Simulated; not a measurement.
# CdCl2 (model cell, started as fluorite): a soft mode frozen in, part 2 of 2

Aim: this structure of CdCl2 (model cell, started as fluorite) is to be tested for unstable modes, and one is followed downhill.

DFT LDA, scalar-relativistic, plane waves, PAW.

So far. Step 5 (Energy along the mode, all amplitudes (two of the runs …): The lowest of the steps tried is at 0.45 Å, 83.0 meV/atom below the parent; the bottom of the well need not coincide with a step. Step 7 (The new phase in its own primitive cell): The largest force component left is 0.66 meV/Å and the pressure is 0.005 GPa, within the tolerances set. The cell now holds 23.05 Å³/atom. The relaxed cell has a = 4.353, c = 7.297 Å (conventional setting).

The structure was built from a prototype and need not be the compound's stable phase.

### Step 8. Modes of the new phase, k-mesh 6×6×4

A relaxed structure may still be a saddle point, so its zone-centre modes are computed. The response to a homogeneous field gives the Born charges and the dielectric tensor, and its change with displacement the Raman tensors.

Contents of input.yaml:

```yaml
crystal:
  lattice:
    - [4.3532507039, 0.0, 0.0]
    - [0.0, 4.3532507039, 0.0]
    - [0.0, 0.0, 7.2972094811]
  atoms:
    - { symbol: Cd, position: [0.5, 0.5, 0.5] }
    - { symbol: Cd, position: [0.0, 0.0, 0.0] }
    - { symbol: Cl, position: [0.0, 0.5, 0.6628118087] }
    - { symbol: Cl, position: [0.5, 0.0, 0.3371881913] }
    - { symbol: Cl, position: [0.0, 0.5, 0.1628118087] }
    - { symbol: Cl, position: [0.5, 0.0, 0.8371881913] }
kpoints:
  mp_grid: { grid: [6, 6, 4] }
hamiltonian:
  xc: lda
scf:
  occupations: { method: fixed }
output:
  eigenvalues: true
phonons:
  method: dfpt
  dielectric: true
  rigid_motions: translations
  raman: true
```

Started as:

```console
> dft run input.yaml --threads 4 --pin off --max-ram 7168MiB --backend cpu --events-out ev --progress --plain --runs-dir out
```

Elapsed: 4.1 min, on 4 threads of Intel Xeon Platinum 8488C (Sapphire Rapids), shared host; peak memory 2 GiB; 15 min of CPU time.

Numbers from this step:

| Item | Value |
| --- | --- |
| sum-rule residual before enforcement | 4.22e-5 eV/Å² |
| miss of the charge sum rule | 0.006230 e |
| estimated error of the dielectric tensor | 0.01248 |
| estimated error of the Born charges | 0.02546 e |
| point group | 4/mmm |
| highest optical mode at the zone centre (no LO-TO term) | 293.2 cm⁻¹ |
| lowest optical zone-centre mode | 24.82 cm⁻¹ |
| mean high-frequency dielectric constant | 4.103 |
| largest Born charge (third of the trace) | 2.479 e |
| mean static dielectric constant | 33.57 |
| top of the zone-centre spectrum with the field | 295.9 cm⁻¹ |

Without the LO-TO term. Patterns of degenerate modes are one choice out of their space. Modes at Γ, with each element's share of the kinetic energy:

| mode | frequency (cm⁻¹) | symmetry | Cd % | Cl % |
| --- | --- | --- | --- | --- |
| 1 | 0.0 | acoustic | 61 | 39 |
| 2 | 0.0 | acoustic | 61 | 39 |
| 3 | 0.0 | acoustic | 61 | 39 |
| 4 | 24.8 | Eu | 19 | 81 |
| 5 | 24.8 | Eu | 19 | 81 |
| 6 | 55.2 | Eg | 88 | 12 |
| 7 | 55.2 | Eg | 88 | 12 |
| 8 | 74.9 | B1g | 75 | 25 |
| 9 | 123.2 | Eg | 0 | 100 |
| 10 | 123.2 | Eg | 0 | 100 |
| 11 | 147.1 | A2u | 39 | 61 |
| 12 | 181.4 | A1g | 0 | 100 |
| 13 | 201.1 | B2u | 0 | 100 |
| 14 | 221.2 | B1g | 25 | 75 |
| 15 | 252.9 | Eu | 20 | 80 |
| 16 | 252.9 | Eu | 20 | 80 |
| 17 | 293.2 | Eg | 11 | 89 |
| 18 | 293.2 | Eg | 11 | 89 |

Displacements in mode 4 (24.8 cm⁻¹), the largest set to 1:
```
Cd1  0.23 -0.27  0.00
Cd2  0.23 -0.27  0.00
Cl3  0.11  1.00  0.00
Cl4 -0.84 -0.14  0.00
Cl5 -0.84 -0.14  0.00
Cl6  0.11  1.00  0.00
```

Displacements in mode 12 (181.4 cm⁻¹), the largest set to 1:
```
Cd1  0.00  0.00  0.00
Cd2  0.00  0.00  0.00
Cl3  0.00  0.00 -1.00
Cl4  0.00  0.00  1.00
Cl5  0.00  0.00 -1.00
Cl6  0.00  0.00  1.00
```

Optical modes at the zone centre, without and with the macroscopic field of the longitudinal modes; each column is sorted by frequency, so a row need not hold one and the same mode. Modes with and without the field, by row:

| rank among optical modes | no field (cm⁻¹) | q along (1, 0, 0) (cm⁻¹) | q along (0, 0, 1) (cm⁻¹) |
| --- | --- | --- | --- |
| 1 | 24.8 | 24.8 | 24.8 |
| 2 | 24.8 | 55.2 | 24.8 |
| 3 | 55.2 | 55.2 | 55.2 |
| 4 | 55.2 | 70.3 | 55.2 |
| 5 | 74.9 | 74.9 | 74.9 |
| 6 | 123.2 | 123.2 | 123.2 |
| 7 | 123.2 | 123.2 | 123.2 |
| 8 | 147.1 | 147.1 | 181.4 |
| 9 | 181.4 | 181.4 | 201.1 |
| 10 | 201.1 | 201.1 | 209.9 |
| 11 | 221.2 | 221.2 | 221.2 |
| 12 | 252.9 | 252.9 | 252.9 |
| 13 | 252.9 | 293.2 | 252.9 |
| 14 | 293.2 | 293.2 | 293.2 |
| 15 | 293.2 | 295.9 | 293.2 |

Born charge (rows field, columns displacement) (e), principal values of the symmetric part by kind of site:

| atom | atoms with these values | low | middle | high | mean |
| --- | --- | --- | --- | --- | --- |
| Cd1 | 2 | 2.30 | 2.57 | 2.57 | 2.48 |
| Cl3 | 4 | -1.78 | -1.15 | -0.79 | -1.24 |

In full for Cd1:

```
2.57 0.00 0.00
0.00 2.57 0.00
0.00 0.00 2.30
```

High-frequency dielectric tensor:

```
4.23 0.00 0.00
0.00 4.23 0.00
0.00 0.00 3.86
```

Static dielectric tensor (ions relaxed, fixed cell):

```
46.43  0.00  0.00
 0.00 46.43  0.00
 0.00  0.00  7.85
```

Transverse modes. Infrared lines, with heights relative to the strongest:

| position (cm⁻¹) | label | relative intensity |
| --- | --- | --- |
| 25 | Eu | 27 |
| 55 | Eg | 0.0 |
| 75 | B1g | 0.0 |
| 123 | Eg | 0.0 |
| 147 | A2u | 47 |
| 181 | A1g | 0.0 |
| 201 | B2u | 0.0 |
| 221 | B1g | 0.0 |
| 253 | Eu | 100 |
| 293 | Eg | 0.0 |

Activity x (w_L - w)^4 (n + 1)/w, 532 nm, 300 K; modes without the macroscopic field alone. Lines of the Raman spectrum (strongest = 100):

| position (cm⁻¹) | label | relative intensity |
| --- | --- | --- |
| 25 | Eu | 0.0 |
| 55 | Eg | 5.0 |
| 75 | B1g | 24 |
| 123 | Eg | 100 |
| 147 | A2u | 0.0 |
| 181 | A1g | 76 |
| 201 | B2u | 0.0 |
| 221 | B1g | 1.6 |
| 253 | Eu | 0.0 |
| 293 | Eg | 3.3 |

Before it was imposed, the acoustic sum rule was missed by 4.2e-5 eV/Å² and the charge sum rule by 0.0062 e. Small misses are needed for a sound result but don't prove that mesh and cutoff are converged. The lowest optical mode is real, 24.8 cm⁻¹.

The log warns of the k mesh: “the force constants stand on the 6×6×4 k-mesh, whose period is 13.30 times the interband length at k = (0.0000, 0.0000, 0.0000), direct gap 2.621 eV, under 14: take them and everything formed from them as unconverged”.

### Step 9. Results

| Item | Value |
| --- | --- |
| unstable mode of the parent | q = (0, -0.5, -0.5), 149i cm⁻¹ |
| depth at the lowest point sampled | 83.0 meV/atom |
| largest atomic shift at that point | 0.45 Å |
| space group reached (within 0.01 Å) | P4_2/nmc |
| energy gained over the parent (first relaxation, on the mesh of the frozen mode) | 126 meV/atom |
| volume per atom, phase reached | 23.0 Å³ |
| gap on the k-mesh, phase reached | 2.52 eV |
| lowest optical zone-centre mode, phase reached | 24.8 cm⁻¹ |
| highest optical mode at the zone centre (no LO-TO term), phase reached | 293 cm⁻¹ |

Along this mode the structure falls into P4_2/nmc, 126 meV/atom below the parent. At the parent's cell the well is 83.01 meV/atom deep on the steps tried, with its lowest point at a shift of 0.45 Å. Relaxing atoms and cell changes the gain by +42.51 meV/atom against the lowest step (energies at zero smearing). The new phase has no imaginary mode at the zone centre of its cell; other wavevectors were not checked. Of the 2 patterns followed to their end from this parent, this one reaches the lowest energy. Each path keeps the symmetry of its pattern, so a lower phase may lie along a pattern not tried. With the field response the log warns that the k mesh is coarse for the force constants too, so the frequencies may not be converged. The program warns that the interpolation holds no quadrupole term, so branches close to Γ can be off in this crystal. The starting cell was built on a prototype and not taken from a measurement, so the phase need not exist.

[Logs are printed without paths, hosts, clocks, repeated set-up lines and the standing remarks that a program may print on its own settings, such as how far it seeks lower states.]

[Hosts, paths, dates, database ids (printed as entryN), source tags and the programs' standing remarks are cut or masked in the printed files.]
